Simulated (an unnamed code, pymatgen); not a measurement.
# Simulating diffraction from GeW3

Wanted: positions, intensities and indices of the lines of GeW3. The structure is made up (other elements in a known structure type) and was relaxed with DFT (PBE) in that symmetry; it need not be stable.

Library: pymatgen 2026.9.24; kinematic powder neutron diffraction, constant wavelength, bound coherent scattering lengths of natural elements, Lorentz factor 1/(sin² θ cos θ), nuclear scattering alone.

## Run 1: neutrons of λ = 2.52 Å

Contents of POSCAR:

```
sample
1.0
    5.5785953500     0.0000000000     0.0000000000
   -2.7892976700     4.8312052900     0.0000000000
    0.0000000000     0.0000000000     4.6813387900
W Ge
6 2
Direct
0.16333000 0.32666000 0.25000000
0.16333000 0.83667000 0.25000000
0.67334000 0.83667000 0.25000000
0.83667000 0.67334000 0.75000000
0.83667000 0.16333000 0.75000000
0.32666000 0.16333000 0.75000000
0.66666667 0.33333333 0.25000000
0.33333333 0.66666667 0.75000000
```

run.py:

```python
from pymatgen.analysis.diffraction.neutron import NDCalculator
from pymatgen.core import Structure

s = Structure.from_file("POSCAR")
print(s.composition.formula, "|", len(s), "sites | density %.3f g/cm^3" % s.density)
calc = NDCalculator(wavelength=2.52, debye_waller_factors={"W": 0.92, "Ge": 1.2})
pat = calc.get_pattern(s, two_theta_range=(0, 90))
print("2theta      d       I   hkl x multiplicity")
for tt, d, i, hkls in zip(pat.x, pat.d_hkls, pat.y, pat.hkls):
    if i >= 2:
        print("%7.3f %7.4f %7.2f  " % (tt, d, i) + " ".join("(" + " ".join(map(str, h["hkl"])) + ")x%d" % h["multiplicity"] for h in hkls))
```

```console
$ python run.py
```

```text
Ge2 W6 | 8 sites | density 16.430 g/cm^3
2theta      d       I   hkl x multiplicity
 44.022  3.3619    5.47  (1 0 -1 1)x12
 53.709  2.7893    2.23  (2 -1 -1 0)x6
 62.880  2.4156   20.50  (2 0 -2 0)x6
 65.137  2.3407   25.89  (0 0 0 2)x2
 71.883  2.1467  100.00  (2 0 -2 1)x12
```

It took 1.7 s on 4 threads of AMD EPYC 7B13 (Zen 3) (shared host), peak memory 0.19 GiB.

5 lines are printed; the strongest is 201 at 71.88° (d = 2.147 Å).

**Reading.** The cell of run 1 is hexagonal, P6_3/mmc. In the true structure no condition holds for general hkl: the lattice is primitive. Further conditions: hhl: l=2n (conditions on zones mark glide planes, those on rows screw axes). Absences alone leave P31c, P-31c, P6_3mc, P-62c and P6_3/mmc; intensities must choose among them. Among the listed lines only 200 and 002 break -h+k+l=3n, so the primitive lattice rests on few lines. pymatgen writes hexagonal indices with four numbers and prints one member of each family of equal d, which need not be the member that the centring allows; its multiplicities count absent members too.

[Logs are printed without paths, hosts, clocks, repeated set-up lines and the standing remarks that a program may print on its own settings, such as how far it seeks lower states.]

[A formula made up here can match a known compound.]
